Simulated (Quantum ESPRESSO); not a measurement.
# Band extrema and thermoelectric coefficients of Cu3TeF (invented, antiperovskite type)

Aim: where do the bands of Cu3TeF (invented, antiperovskite type) have their extrema, how heavy are electrons and holes, and what Seebeck coefficient follows?

Program: Quantum ESPRESSO 7.5. Level of theory: DFT PBEsol, scalar-relativistic, plane waves, GBRV ultrasoft pseudopotentials. Results are calculated unless marked as measured.

## (1) The structure

The structure is cubic, space group Pm-3m (No. 221). Conventional cell: a = 5.960 Å, b = 5.960 Å, c = 5.960 Å, α = 90.00°, β = 90.00°, γ = 90.00°. Nearest to F lie 12 Cu at 4.21 Å. Nearest to Te lie 6 Cu at 2.98 Å. Nearest to Cu lie 2 Te at 2.98 Å. Farther neighbours and most contacts between anions are not listed.

As a file:

```cif
data_structure
_symmetry_space_group_name_H-M 'Pm-3m'
_symmetry_Int_Tables_number 221
_cell_length_a 5.9600
_cell_length_b 5.9600
_cell_length_c 5.9600
_cell_angle_alpha 90.000
_cell_angle_beta 90.000
_cell_angle_gamma 90.000
_cell_volume 211.71
loop_
_atom_site_label
_atom_site_type_symbol
_atom_site_symmetry_multiplicity
_atom_site_Wyckoff_symbol
_atom_site_fract_x
_atom_site_fract_y
_atom_site_fract_z
_atom_site_occupancy
F1 F 1 a 0.00000 0.00000 0.00000 1
Te1 Te 1 b 0.50000 0.50000 0.50000 1
Cu1 Cu 3 c 0.50000 0.50000 0.00000 1
```

## (2) A first look on a coarse mesh

A cheap first run: it tells metal from semiconductor and sets the mesh and the occupations of what follows.

The input, probe.in:

```
 &control
    calculation='scf',
    prefix='x',
    outdir='./tmp',
    pseudo_dir='./pseudo',
    tprnfor=.true.,
    tstress=.true.,
    verbosity='high',
 /
 &system
    ibrav=0,
    nat=5,
    ntyp=3,
    ecutwfc=45.0,
    ecutrho=270.0,
    occupations='smearing',
    smearing='gaussian',
    degauss=0.01,
 /
 &electrons
    conv_thr=1.0d-07,
    mixing_beta=0.7,
    electron_maxstep=100,
 /
ATOMIC_SPECIES
 F      18.9984  F.upf
 Te    127.6000  Te.upf
 Cu     63.5460  Cu.upf
CELL_PARAMETERS angstrom
     5.960000000    0.000000000    0.000000000
     0.000000000    5.960000000    0.000000000
     0.000000000    0.000000000    5.960000000
ATOMIC_POSITIONS crystal
 F      0.000000000   0.000000000   0.000000000
 Te     0.500000000   0.500000000   0.500000000
 Cu     0.500000000   0.500000000   0.000000000
 Cu     0.500000000   0.000000000   0.500000000
 Cu     0.000000000   0.500000000   0.500000000
K_POINTS automatic
 4 4 4 0 0 0
```

On the command line:

```sh
$ OMP_NUM_THREADS=1 mpirun -n 4 pw.x -nk 4 -in probe.in > probe.out
```

Log:

```text
Program PWSCF v.7.5

     This program is part of the open-source Quantum ESPRESSO suite
     for quantum simulation of materials; please cite
         "P. Giannozzi et al., J. Phys.:Condens. Matter 21 395502 (2009);
         "P. Giannozzi et al., J. Phys.:Condens. Matter 29 465901 (2017);
         "P. Giannozzi et al., J. Chem. Phys. 152 154105 (2020);
     in publications or presentations arising from this work. More details at

     Message from routine setup:
     using ibrav=0 with symmetry is DISCOURAGED, use correct ibrav instead

     G-vector sticks info
     --------------------
     sticks:   dense  smooth     PW     G-vecs:    dense   smooth      PW
     Sum        2733    1813    517               107111    58077    9045

     Using Slab Decomposition

     bravais-lattice index     =            0
     lattice parameter (alat)  =      11.2628  a.u.
     unit-cell volume          =    1428.6814 (a.u.)^3
     number of atoms/cell      =            5
     number of atomic types    =            3
     number of electrons       =        70.00
     number of Kohn-Sham states=           42
     kinetic-energy cutoff     =      45.0000  Ry
     charge density cutoff     =     270.0000  Ry
     scf convergence threshold =      1.0E-07
     mixing beta               =       0.7000
     number of iterations used =            8  plain     mixing
     Exchange-correlation= SLA  PW   PSX  PSC
                           (   1   4  10   8   0   0   0)

     celldm(1)=  11.262768  celldm(2)=   0.000000  celldm(3)=   0.000000
     celldm(4)=   0.000000  celldm(5)=   0.000000  celldm(6)=   0.000000

     crystal axes: (cart. coord. in units of alat)
               a(1) = (   1.000000   0.000000   0.000000 )
               a(2) = (   0.000000   1.000000   0.000000 )
               a(3) = (   0.000000   0.000000   1.000000 )

     reciprocal axes: (cart. coord. in units 2 pi/alat)
               b(1) = (  1.000000  0.000000  0.000000 )
               b(2) = (  0.000000  1.000000  0.000000 )
               b(3) = (  0.000000  0.000000  1.000000 )

     PseudoPot. # 1 for F  read from file:
     ./pseudo/F.upf
     Pseudo is Ultrasoft, Zval =  7.0
     Using radial grid of  799 points,  4 beta functions with:
                l(1) =   0
                l(2) =   0
                l(3) =   1
                l(4) =   1
     Q(r) pseudized with  8 coefficients,  rinner =    0.950   0.950   0.950

     PseudoPot. # 2 for Te read from file:
     ./pseudo/Te.upf
     Pseudo is Ultrasoft + core correction, Zval =  6.0
     Using radial grid of  891 points,  5 beta functions with:
                l(1) =   0
                l(2) =   0
                l(3) =   1
                l(4) =   1
                l(5) =   2
     Q(r) pseudized with  6 coefficients,  rinner =    1.800   1.800   1.800
                                                       1.800   1.800

     PseudoPot. # 3 for Cu read from file:
     ./pseudo/Cu.upf
     Pseudo is Ultrasoft + core correction, Zval = 19.0
     Using radial grid of  867 points,  6 beta functions with:
                l(1) =   0
                l(2) =   0
                l(3) =   1
                l(4) =   1
                l(5) =   2
                l(6) =   2
     Q(r) pseudized with  8 coefficients,  rinner =    1.150   1.150   1.150
                                                       1.150   1.150

     atomic species   valence    mass     pseudopotential
     F                 7.00    18.99840     F ( 1.00)
     Te                6.00   127.60000     Te( 1.00)
     Cu               19.00    63.54600     Cu( 1.00)

     48 Sym. Ops., with inversion, found

                                    s                        frac. trans.

      isym =  1     identity

 cryst.   s( 1) = (     1          0          0      )
                  (     0          1          0      )
                  (     0          0          1      )

 cart.    s( 1) = (  1.0000000  0.0000000  0.0000000 )
                  (  0.0000000  1.0000000  0.0000000 )
                  (  0.0000000  0.0000000  1.0000000 )

      isym =  2     180 deg rotation - cart. axis [0,0,1]

 cryst.   s( 2) = (    -1          0          0      )
                  (     0         -1          0      )
                  (     0          0          1      )

 cart.    s( 2) = ( -1.0000000  0.0000000  0.0000000 )
                  (  0.0000000 -1.0000000  0.0000000 )
                  (  0.0000000  0.0000000  1.0000000 )

      isym =  3     180 deg rotation - cart. axis [0,1,0]

 cryst.   s( 3) = (    -1          0          0      )
                  (     0          1          0      )
                  (     0          0         -1      )

 cart.    s( 3) = ( -1.0000000  0.0000000  0.0000000 )
                  (  0.0000000  1.0000000  0.0000000 )
                  (  0.0000000  0.0000000 -1.0000000 )

      isym =  4     180 deg rotation - cart. axis [1,0,0]

 cryst.   s( 4) = (     1          0          0      )
                  (     0         -1          0      )
                  (     0          0         -1      )

 cart.    s( 4) = (  1.0000000  0.0000000  0.0000000 )
                  (  0.0000000 -1.0000000  0.0000000 )
                  (  0.0000000  0.0000000 -1.0000000 )

      isym =  5     180 deg rotation - cart. axis [1,1,0]

 cryst.   s( 5) = (     0          1          0      )
[...]
cart.    s( 5) = (  0.0000000  1.0000000  0.0000000 )
[...]
isym =  6     180 deg rotation - cart. axis [1,-1,0]

 cryst.   s( 6) = (     0         -1          0      )
[...]
cart.    s( 6) = (  0.0000000 -1.0000000  0.0000000 )
[...]
isym =  7      90 deg rotation - cart. axis [0,0,-1]

 cryst.   s( 7) = (     0         -1          0      )
[...]
cart.    s( 7) = (  0.0000000  1.0000000  0.0000000 )
[...]
isym =  8      90 deg rotation - cart. axis [0,0,1]

 cryst.   s( 8) = (     0          1          0      )
[...]
cart.    s( 8) = (  0.0000000 -1.0000000  0.0000000 )
[...]
isym =  9     180 deg rotation - cart. axis [1,0,1]

 cryst.   s( 9) = (     0          0          1      )
[...]
cart.    s( 9) = (  0.0000000  0.0000000  1.0000000 )
[...]
isym = 10     180 deg rotation - cart. axis [-1,0,1]

 cryst.   s(10) = (     0          0         -1      )
[...]
cart.    s(10) = (  0.0000000  0.0000000 -1.0000000 )
[...]
occupation numbers
[...]
0.0000   0.0000

          k = 0.0000 0.2500 0.2500 (  7275 PWs)   bands (ev):

  -110.2935-110.2934-110.2934 -67.9531 -67.9531 -67.9531 -67.8724 -67.8724
[...]
5.2230   5.4420

     occupation numbers
[...]
0.0000   0.0000

          k = 0.0000 0.2500-0.5000 (  7312 PWs)   bands (ev):

  -110.2935-110.2935-110.2935 -67.9531 -67.9531 -67.9531 -67.8724 -67.8724
[...]
5.1683   5.2959

     occupation numbers
[...]
0.0000   0.0000

          k = 0.0000-0.5000-0.5000 (  7316 PWs)   bands (ev):

  -110.2935-110.2935-110.2935 -67.9531 -67.9531 -67.9531 -67.8724 -67.8724
[...]
4.7014   5.4149

     occupation numbers
[...]
0.0000   0.0000

          k = 0.2500 0.2500 0.2500 (  7256 PWs)   bands (ev):

  -110.2935-110.2934-110.2934 -67.9531 -67.9531 -67.9531 -67.8724 -67.8724
[...]
4.0527   6.6017

     occupation numbers
[...]
0.0000   0.0000

          k = 0.2500 0.2500-0.5000 (  7296 PWs)   bands (ev):

  -110.2935-110.2935-110.2934 -67.9531 -67.9531 -67.9531 -67.8724 -67.8724
[...]
4.0633   5.5008

     occupation numbers
[...]
0.0000   0.0000

          k = 0.2500-0.5000-0.5000 (  7292 PWs)   bands (ev):

  -110.2935-110.2935-110.2935 -67.9531 -67.9531 -67.9531 -67.8724 -67.8724
[...]
3.7144   5.5213

     occupation numbers
[...]
0.0000   0.0000

          k =-0.5000-0.5000-0.5000 (  7208 PWs)   bands (ev):

  -110.2934-110.2934-110.2934 -67.9531 -67.9531 -67.9531 -67.8724 -67.8724
[...]
-3.2236  -1.0124  -1.0124  -1.0124  -0.9906  -0.9906  -0.9906  -0.9264
    -0.8439  -0.8439  -0.8439  -0.8419  -0.8419  -0.5526  -0.5526  -0.5526
    -0.1118  -0.1118  -0.1118   3.0693   3.0693   3.0693   3.6720   3.6720
     3.6720   5.5303

     occupation numbers
     1.0000   1.0000   1.0000   1.0000   1.0000   1.0000   1.0000   1.0000
     1.0000   1.0000   1.0000   1.0000   1.0000   1.0000   1.0000   1.0000
     1.0000   1.0000   1.0000   1.0000   1.0000   1.0000   1.0000   1.0000
     1.0000   1.0000   1.0000   1.0000   1.0000   1.0000   1.0000   1.0000
     0.9993   0.9993   0.9993   0.0000   0.0000   0.0000   0.0000   0.0000
     0.0000   0.0000

     the Fermi energy is     0.1968 ev

!    total energy              =   -1284.89146977 Ry
     estimated scf accuracy    <       0.00000002 Ry
     smearing contrib. (-TS)   =      -0.00076139 Ry
     internal energy E=F+TS    =   -1284.89070838 Ry

     The total energy is F=E-TS. E is the sum of the following terms:
     one-electron contribution =   -1395.51402578 Ry
     hartree contribution      =     708.15722888 Ry
     xc contribution           =    -138.18522116 Ry
     ewald contribution        =    -459.34869032 Ry

     convergence has been achieved in  35 iterations

     Forces acting on atoms (cartesian axes, Ry/au):

     atom    1 type  1   force =     0.00000000    0.00000000    0.00000000
     atom    2 type  2   force =     0.00000000    0.00000000    0.00000000
     atom    3 type  3   force =     0.00000000    0.00000000    0.00000000
     atom    4 type  3   force =     0.00000000    0.00000000    0.00000000
     atom    5 type  3   force =     0.00000000    0.00000000    0.00000000
     The non-local contrib.  to forces
     atom    1 type  1   force =     0.00000000    0.00000000    0.00000000
     atom    2 type  2   force =     0.00000000    0.00000000    0.00000000
     atom    3 type  3   force =     0.00000000    0.00000000    0.00000000
     atom    4 type  3   force =     0.00000000    0.00000000    0.00000000
     atom    5 type  3   force =     0.00000000    0.00000000    0.00000000
     The ionic contribution  to forces
     atom    1 type  1   force =    -0.00000000   -0.00000000   -0.00000000
     atom    2 type  2   force =     0.00000000    0.00000000    0.00000000
     atom    3 type  3   force =     0.00000000    0.00000000   -0.00000000
     atom    4 type  3   force =     0.00000000   -0.00000000    0.00000000
     atom    5 type  3   force =    -0.00000000    0.00000000    0.00000000
     The local contribution  to forces
     atom    1 type  1   force =     0.00000000   -0.00000000    0.00000000
[...]
The core correction contribution to forces
[...]
The Hubbard contrib.    to forces
[...]
atom    3 type  3   force =     0.00000000    0.00000000    0.00000000
     atom    4 type  3   force =     0.00000000    0.00000000    0.00000000
     atom    5 type  3   force =     0.00000000    0.00000000    0.00000000
     The SCF correction term to forces
     atom    1 type  1   force =    -0.00000000   -0.00000000    0.00000000
     atom    2 type  2   force =     0.00000000    0.00000000   -0.00000000
     atom    3 type  3   force =    -0.00000000    0.00000000    0.00000000
     atom    4 type  3   force =    -0.00000000    0.00000000    0.00000000
     atom    5 type  3   force =    -0.00000000   -0.00000000    0.00000000

     Total force =     0.000000     Total SCF correction =     0.000000

     Computing stress (Cartesian axis) and pressure

          total   stress  (Ry/bohr**3)                   (kbar)     P=      -69.21
  -0.00047049   0.00000000   0.00000000          -69.21        0.00        0.00
   0.00000000  -0.00047049   0.00000000            0.00      -69.21        0.00
   0.00000000   0.00000000  -0.00047049            0.00        0.00      -69.21

     kinetic stress (kbar)  10094.49      0.00      0.00
                                0.00  10094.49      0.00
                                0.00      0.00  10094.49

     local   stress (kbar) -20095.17      0.00     -0.00
                                0.00 -20095.17      0.00
                               -0.00      0.00 -20095.17

     nonloc. stress (kbar)   5654.34      0.00      0.00
                                0.00   5654.34      0.00
                                0.00      0.00   5654.34

     hartree stress (kbar)  24305.29     -0.00      0.00
                               -0.00  24305.29     -0.00
                                0.00     -0.00  24305.29

     exc-cor stress (kbar)  -3028.54      0.00     -0.00
                                0.00  -3028.54      0.00
                               -0.00      0.00  -3028.54

     corecor stress (kbar)  -1233.91     -0.00      0.00
                               -0.00  -1233.91      0.00
                                0.00      0.00  -1233.91

     ewald   stress (kbar) -15765.71      0.00      0.00
                                0.00 -15765.71      0.00
                                0.00      0.00 -15765.71

     hubbard stress (kbar)      0.00      0.00      0.00
                                0.00      0.00      0.00
                                0.00      0.00      0.00

     DFT-D   stress (kbar)      0.00      0.00      0.00
[...]
XDM     stress (kbar)      0.00      0.00      0.00
[...]
dft-nl  stress (kbar)      0.00      0.00      0.00
                                0.00      0.00      0.00
                                0.00      0.00      0.00

     TS-vdW  stress (kbar)      0.00      0.00      0.00
                                0.00      0.00      0.00
                                0.00      0.00      0.00

     MDB     stress (kbar)      0.00      0.00      0.00
                                0.00      0.00      0.00
                                0.00      0.00      0.00

     3D-RISM stress (kbar)      0.00      0.00      0.00
                                0.00      0.00      0.00
                                0.00      0.00      0.00

     Writing all to output data dir ./tmp/x.save/ :
     XML data file, charge density, pseudopotentials, collected wavefunctions

   JOB DONE.
```

The job ended after 68 s (4 MPI ranks of Arm Neoverse V1, shared host; peak memory 0.22 GiB).

Numbers from this step:

```yaml
free_energy: -17481.8390 eV
energy_per_atom: -3496.3668 eV
volume_per_atom: 42.34 Å³
pressure: -6.921 GPa
gap_on_the_ground_state_mesh: 0 eV
```

The cell starts stretched (-6.9 GPa), and the mesh shows no gap.

(Continued in part 2 of 7.)

[Launcher and loader lines and one remark on files are left out of these logs.]

[Logs are printed without paths, hosts, clocks, repeated set-up lines and the standing remarks that a program may print on its own settings, such as how far it seeks lower states.]

[Hosts, paths, dates, database ids (printed as entryN), source tags and the programs' standing remarks are cut or masked in the printed files.]
